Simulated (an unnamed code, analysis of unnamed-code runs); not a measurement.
# CsLiBr2 (P4/nmm), nudged elastic band: V_Br hop (4.2 Å) (q = +1)

Wanted: path and barrier of a jump of Br in CsLiBr2 (P4/nmm) at charge +1. The case: V_Br hop (4.2 Å), in a cell of 64 host atoms with 1 Br taken out.

Program: the unnamed code. Level of theory: plane-wave PAW DFT, PBEsol; nudged elastic band between two relaxed defect structures at fixed charge in a uniform background. Results are calculated unless marked as measured.

### Step 1. Set-up

The cell holds 63 atoms: 16 Cs, 16 Li and 31 Br. Its edges and angles: a = 14.446 Å, b = 14.446 Å, c = 9.811 Å, α = 90.0°, β = 90.0°, γ = 90.0°. It derives from CsLiBr2 (space group P4/nmm). Nearest the centre at fractional (0.312, 0.438, 0.833): Li8 at 1.52 Å, Br31 at 2.08 Å, Cs19 at 3.14 Å, Cs3 at 3.14 Å, Br13 at 3.29 Å, Br60 at 3.29 Å, Li5 at 3.77 Å, Li21 at 3.77 Å. The cell carries charge +1.

The cell's shortest repeat is 9.8 Å.

### Step 2. Relaxation of the start point, charge +1

A barrier is counted from a minimum, so both ends are relaxed first. Small random displacements break the symmetry of the ideal sites, so that the defect can distort if it gains by it. The charge of +1 is set by the electron count, and a uniform background keeps the cell neutral.

Contents of qp1.start/input.yaml:

```yaml
crystal:
  lattice:
    - [10.21487051, 10.21487051, 0.0]
    - [-10.21487051, 10.21487051, 0.0]
    - [0.0, 0.0, 9.8110832]
  atoms:
    - { symbol: Cs, position: [0.125, 0.125, 0.2995137] }
    - { symbol: Cs, position: [0.375, 0.375, 0.2995137] }
    - { symbol: Cs, position: [0.125, 0.375, 0.7004863] }
    - { symbol: Cs, position: [0.375, 0.125, 0.7004863] }
    - { symbol: Li, position: [0.125, 0.375, 0.08388538] }
    - { symbol: Li, position: [0.375, 0.125, 0.08388538] }
    - { symbol: Li, position: [0.125, 0.125, 0.91611462] }
    - { symbol: Li, position: [0.375, 0.375, 0.91611462] }
    - { symbol: Br, position: [0.125, 0.125, 0.66383435] }
    - { symbol: Br, position: [0.125, 0.375, 0.33616565] }
    - { symbol: Br, position: [0.375, 0.125, 0.33616565] }
    - { symbol: Br, position: [0.0, 0.0, 0.0] }
    - { symbol: Br, position: [0.25, 0.25, 0.0] }
    - { symbol: Br, position: [0.0, 0.25, 0.0] }
    - { symbol: Br, position: [0.25, 0.0, 0.0] }
    - { symbol: Cs, position: [0.125, 0.625, 0.2995137] }
    - { symbol: Cs, position: [0.375, 0.875, 0.2995137] }
    - { symbol: Cs, position: [0.125, 0.875, 0.7004863] }
    - { symbol: Cs, position: [0.375, 0.625, 0.7004863] }
    - { symbol: Li, position: [0.125, 0.875, 0.08388538] }
    - { symbol: Li, position: [0.375, 0.625, 0.08388538] }
    - { symbol: Li, position: [0.125, 0.625, 0.91611462] }
    - { symbol: Li, position: [0.375, 0.875, 0.91611462] }
    - { symbol: Br, position: [0.125, 0.625, 0.66383435] }
    - { symbol: Br, position: [0.375, 0.875, 0.66383435] }
    - { symbol: Br, position: [0.125, 0.875, 0.33616565] }
    - { symbol: Br, position: [0.375, 0.625, 0.33616565] }
    - { symbol: Br, position: [0.0, 0.5, 0.0] }
    - { symbol: Br, position: [0.25, 0.75, 0.0] }
    - { symbol: Br, position: [0.0, 0.75, 0.0] }
    - { symbol: Br, position: [0.25, 0.5, 0.0] }
    - { symbol: Cs, position: [0.625, 0.125, 0.2995137] }
    - { symbol: Cs, position: [0.875, 0.375, 0.2995137] }
    - { symbol: Cs, position: [0.625, 0.375, 0.7004863] }
    - { symbol: Cs, position: [0.875, 0.125, 0.7004863] }
    - { symbol: Li, position: [0.625, 0.375, 0.08388538] }
    - { symbol: Li, position: [0.875, 0.125, 0.08388538] }
    - { symbol: Li, position: [0.625, 0.125, 0.91611462] }
    - { symbol: Li, position: [0.875, 0.375, 0.91611462] }
    - { symbol: Br, position: [0.625, 0.125, 0.66383435] }
    - { symbol: Br, position: [0.875, 0.375, 0.66383435] }
    - { symbol: Br, position: [0.625, 0.375, 0.33616565] }
    - { symbol: Br, position: [0.875, 0.125, 0.33616565] }
    - { symbol: Br, position: [0.5, 0.0, 0.0] }
    - { symbol: Br, position: [0.75, 0.25, 0.0] }
    - { symbol: Br, position: [0.5, 0.25, 0.0] }
    - { symbol: Br, position: [0.75, 0.0, 0.0] }
    - { symbol: Cs, position: [0.625, 0.625, 0.2995137] }
    - { symbol: Cs, position: [0.875, 0.875, 0.2995137] }
    - { symbol: Cs, position: [0.625, 0.875, 0.7004863] }
    - { symbol: Cs, position: [0.875, 0.625, 0.7004863] }
    - { symbol: Li, position: [0.625, 0.875, 0.08388538] }
    - { symbol: Li, position: [0.875, 0.625, 0.08388538] }
    - { symbol: Li, position: [0.625, 0.625, 0.91611462] }
    - { symbol: Li, position: [0.875, 0.875, 0.91611462] }
    - { symbol: Br, position: [0.625, 0.625, 0.66383435] }
    - { symbol: Br, position: [0.875, 0.875, 0.66383435] }
    - { symbol: Br, position: [0.625, 0.875, 0.33616565] }
    - { symbol: Br, position: [0.875, 0.625, 0.33616565] }
    - { symbol: Br, position: [0.5, 0.5, 0.0] }
    - { symbol: Br, position: [0.75, 0.75, 0.0] }
    - { symbol: Br, position: [0.5, 0.75, 0.0] }
    - { symbol: Br, position: [0.75, 0.5, 0.0] }
total_charge: 1
basis:
  ecutwfc: 420
  xc_grid: 2
hamiltonian:
  xc: pbesol
kpoints:
  mp_grid: { grid: [1, 1, 1], shift: [0.25, 0.25, 0.25] }
scf:
  occupations: { method: fixed }
  max_iter: 100
output:
  forces: true
relax:
  f_tol: 0.02
  max_steps: 70
  random_displacement: { amplitude: 0.03, seed: 7279 }
```

The run is started by

```console
> dft run input.yaml --threads 32 --pin off --max-ram 84787MiB --backend cuda --events-out ev --progress --plain --runs-dir out --max-vram 78GiB
```

What it wrote:

```text
[...]
Engine: dft, aarch64-unknown-linux-gnu
[...]
Pseudopotential: Cs, paw, valence charge 9, recommended cutoff 420 eV (normal), Cs.paw
Pseudopotential: Li, paw, valence charge 3, recommended cutoff 420 eV (normal), Li.paw
Pseudopotential: Br, paw, valence charge 7, recommended cutoff 420 eV (normal), Br.paw
Functional definition: PBEsol
[...]
Crystal: 63 atoms, lattice volume = 2047.447 Å³
Basis set: ecut = 420 eV, 39949 PW (Γ), exchange–correlation on 200×200×144 points (8 copies of the dense FFT grid, shifted against one another)
Bands: 267, of which v1, the nominal top of the filled ones, is band 204 counted from 1 (203 counted from 0)
[...]
k-points: 1
[...]
SCF iter   3: F=—  HF=-177560.310852 eV  |F-HF|=—  |Δ(HF+E_count)|=   2.20e-3  Δρ=2.05e-4  dr2=3.33e-3  ethr=8.08e-6  ⟨swp⟩=4.0  Hψ=601  notcnv=0  defer=58
automatic band count: iteration 3 solves 264 bands in place of 267: the levels show a gap, and the empty bands left out lie too high to hold charge; the band table lists the bands solved (type scf.n_e [...]
[...]
SCF 1 converged in 6 iterations: F = -177560.316449 eV  dr2 = 1.03e-6
[...]
relax step   1: F+E_penalty+E_count = -177560.31644933 eV  Δ(F+E_penalty+E_count) = +0.000e0 eV  max|allowed force component| = 7.228e-1 eV/Å  Δτ_max = 0.0000 Å  (6 SCF iters, dr2 threshold 1.00e-5 eV [...]
[...]
automatic band count: iteration 1 solves 264 bands in place of 267: the levels show a gap, and the empty bands left out lie too high to hold charge; the band table lists the bands solved (type scf.n_e [...]
[...]
SCF 6 converged in 6 iterations: F = -177560.777251 eV  dr2 = 8.88e-9
relax step   6: F+E_penalty+E_count = -177560.77725127 eV  Δ(F+E_penalty+E_count) = -2.561e-3 eV  max|allowed force component| = 1.425e-2 eV/Å  Δτ_max = 0.0193 Å  (6 SCF iters, accepted)
SCF converged after 6 iterations
[...]
```

Run time: 3.7 s. Hardware: 1 × NVIDIA GB200 with 32 threads of Arm Neoverse V2, shared host; peak memory 1.5 GiB.

Step by step:

| step | energy less that of the first step (eV) | largest force component (eV/Å) |
| --- | --- | --- |
| 1 | 0.0000 | 0.7228 |
| 2 | -0.3640 | 0.2973 |
| 3 | -0.4501 | 0.0728 |
| 4 | -0.4582 | 0.0334 |
| 5 | -0.4574 | 0.0296 |
| 6 | -0.4608 | 0.0143 |

Relaxation step 5 was tried and not accepted.

The atoms that moved most (Å, from the sites as typed, ahead of the random displacement, the mean shift of all atoms taken out):

| atom | dx | dy | dz | length |
| --- | --- | --- | --- | --- |
| Li8 | 0.002 | 0.004 | 0.364 | 0.364 |
| Cs19 | -0.128 | 0.122 | 0.019 | 0.178 |
| Cs34 | 0.126 | 0.119 | 0.020 | 0.175 |
| Cs4 | 0.122 | -0.120 | 0.020 | 0.173 |
| Cs3 | -0.122 | -0.121 | 0.018 | 0.172 |
| Br31 | 0.032 | 0.006 | -0.118 | 0.123 |
| Br46 | -0.030 | 0.001 | -0.114 | 0.118 |
| Br13 | -0.002 | 0.036 | -0.109 | 0.114 |

Neighbours of Br31 at the end:

| atom | distance (Å) |
| --- | --- |
| Li8 | 2.546 |
| Li22 | 2.732 |
| Li21 | 2.733 |
| Li5 | 2.739 |
| Br13 | 3.566 |
| Br60 | 3.567 |
| Br29 | 3.625 |
| Br28 | 3.627 |

Read from the output:

| Quantity | Value |
| --- | --- |
| free energy | -177560.7773 eV |
| r.m.s. move of the farther half of the atoms | 0.02939 Å |
| largest move from the ideal geometry of this structure, a common shift of the far atoms taken out | 0.3647 Å |

The relaxation gained 0.461 eV and ended with a largest force component of 0.014 eV/Å.

### Step 3. Relaxation of the end point, charge +1

The end point is relaxed in the same cell and settings, so that the two energies compare. Atoms more than 3.2 Å from the middle of the hop start where the first relaxation left them, the nearer ones on or close to their ideal places, with small random displacements.

Contents of qp1.end/input.yaml:

```yaml
crystal:
  lattice:
    - [10.21487051, 10.21487051, 0.0]
    - [-10.21487051, 10.21487051, 0.0]
    - [0.0, 0.0, 9.8110832]
  atoms:
    - { symbol: Cs, position: [0.12373087, 0.12342342, 0.29973988] }
    - { symbol: Cs, position: [0.37534115, 0.37514127, 0.29127141] }
    - { symbol: Cs, position: [0.125, 0.375, 0.7004863] }
[... 1 atom line left out ...]
    - { symbol: Li, position: [0.12380667, 0.37505177, 0.08370999] }
[... 2 atom lines left out ...]
    - { symbol: Li, position: [0.375, 0.375, 0.91611462] }
[... 4 atom lines left out ...]
    - { symbol: Br, position: [0.25189505, 0.25168145, -0.01108839] }
[... 5 atom lines left out ...]
    - { symbol: Cs, position: [0.375, 0.625, 0.7004863] }
[... 1 atom line left out ...]
    - { symbol: Li, position: [0.37515724, 0.62662403, 0.08399281] }
    - { symbol: Li, position: [0.12278623, 0.62718984, 0.91464273] }
[... 1 atom line left out ...]
    - { symbol: Br, position: [0.12725563, 0.62260426, 0.66295625] }
[... 6 atom lines left out ...]
    - { symbol: Br, position: [0.375, 0.375, -0.334079] }
[... 14 atom lines left out ...]
    - { symbol: Br, position: [0.49885867, 0.25136316, -0.0116583] }
[... 13 atom lines left out ...]
    - { symbol: Br, position: [0.49900444, 0.49832869, -0.00990298] }
[... 2 atom lines left out ...]
    - { symbol: Br, position: [0.74970408, 0.49957812, 0.00071133] }
total_charge: 1
basis:
  ecutwfc: 420
  xc_grid: 2
hamiltonian:
  xc: pbesol
kpoints:
  mp_grid: { grid: [1, 1, 1], shift: [0.25, 0.25, 0.25] }
scf:
  occupations: { method: fixed }
  max_iter: 100
output:
  forces: true
relax:
  f_tol: 0.02
  max_steps: 70
  random_displacement: { amplitude: 0.01, seed: 7279 }
```

What it wrote:

```text
[...]
Crystal: 63 atoms, lattice volume = 2047.447 Å³
Basis set: ecut = 420 eV, 39949 PW (Γ), exchange–correlation on 200×200×144 points (8 copies of the dense FFT grid, shifted against one another)
Bands: 267, of which v1, the nominal top of the filled ones, is band 204 counted from 1 (203 counted from 0)
[...]
k-points: 1
[...]
SCF iter   6: F=-177560.293136 eV  HF=-177560.293134 eV  |F-HF|=2.06e-6  |Δ(HF+E_count)|=   7.91e-5  Δρ=6.84e-6  dr2=1.51e-6  ethr=2.45e-9  ⟨swp⟩=5.0  Hψ=945  notcnv=0
SCF 1 converged in 6 iterations: F = -177560.293136 eV  dr2 = 1.51e-6
[...]
relax step   1: F+E_penalty+E_count = -177560.29313566 eV  Δ(F+E_penalty+E_count) = +0.000e0 eV  max|allowed force component| = 6.474e-1 eV/Å  Δτ_max = 0.0000 Å  (6 SCF iters, dr2 threshold 1.00e-5 eV [...]
[...]
SCF 5 converged in 6 iterations: F = -177561.156560 eV  dr2 = 2.39e-8
relax step   5: F+E_penalty+E_count = -177561.15655990 eV  Δ(F+E_penalty+E_count) = -1.047e-2 eV  max|allowed force component| = 1.014e-2 eV/Å  Δτ_max = 0.0379 Å  (6 SCF iters, accepted)
SCF converged after 6 iterations
[...]
```

The job ended after 3.2 s (1 × NVIDIA GB200 with 32 threads; peak memory 1.4 GiB).

Step by step:

| step | energy less that of the first step (eV) | largest force component (eV/Å) |
| --- | --- | --- |
| 1 | 0.0000 | 0.6474 |
| 2 | -0.7044 | 0.2182 |
| 3 | -0.8468 | 0.0781 |
| 4 | -0.8530 | 0.0398 |
| 5 | -0.8634 | 0.0101 |

The atoms that moved most (Å, from the sites as typed, ahead of the random displacement):

| atom | dx | dy | dz | length |
| --- | --- | --- | --- | --- |
| Li8 | 0.311 | 0.006 | -0.087 | 0.323 |
| Br60 | -0.219 | -0.184 | 0.090 | 0.300 |
| Li5 | 0.023 | -0.289 | 0.073 | 0.299 |
| Li21 | 0.017 | 0.288 | 0.071 | 0.297 |
| Br13 | -0.208 | 0.183 | 0.099 | 0.294 |
| Br29 | 0.207 | -0.206 | -0.014 | 0.293 |
| Br28 | 0.207 | 0.202 | -0.014 | 0.290 |
| Li22 | -0.254 | -0.001 | -0.063 | 0.262 |

Neighbours of Br31 at the end:

| atom | distance (Å) |
| --- | --- |
| Li8 | 2.423 |
| Cs2 | 3.519 |
| Cs19 | 3.649 |
| Cs3 | 3.649 |
| Cs4 | 3.658 |
| Cs34 | 3.658 |
| Br13 | 4.051 |
| Br60 | 4.054 |

Read from the output:

```
free energy                                                                                       : -177561.1566 eV
r.m.s. move of the farther half of the atoms                                                      : 0.03190 Å
largest move from the ideal geometry of this structure, a common shift of the far atoms taken out : 0.3250 Å
```

The relaxation gained 0.863 eV and ended with a largest force component of 0.010 eV/Å. The end lies 0.379 eV below the start.

[end of part 1 of 3]

[Logs are printed without paths, hosts, clocks, repeated set-up lines and the standing remarks that a program may print on its own settings, such as how far it seeks lower states.]

[Hosts, paths, dates, database ids (printed as entryN), source tags and the programs' standing remarks are cut or masked in the printed files.]
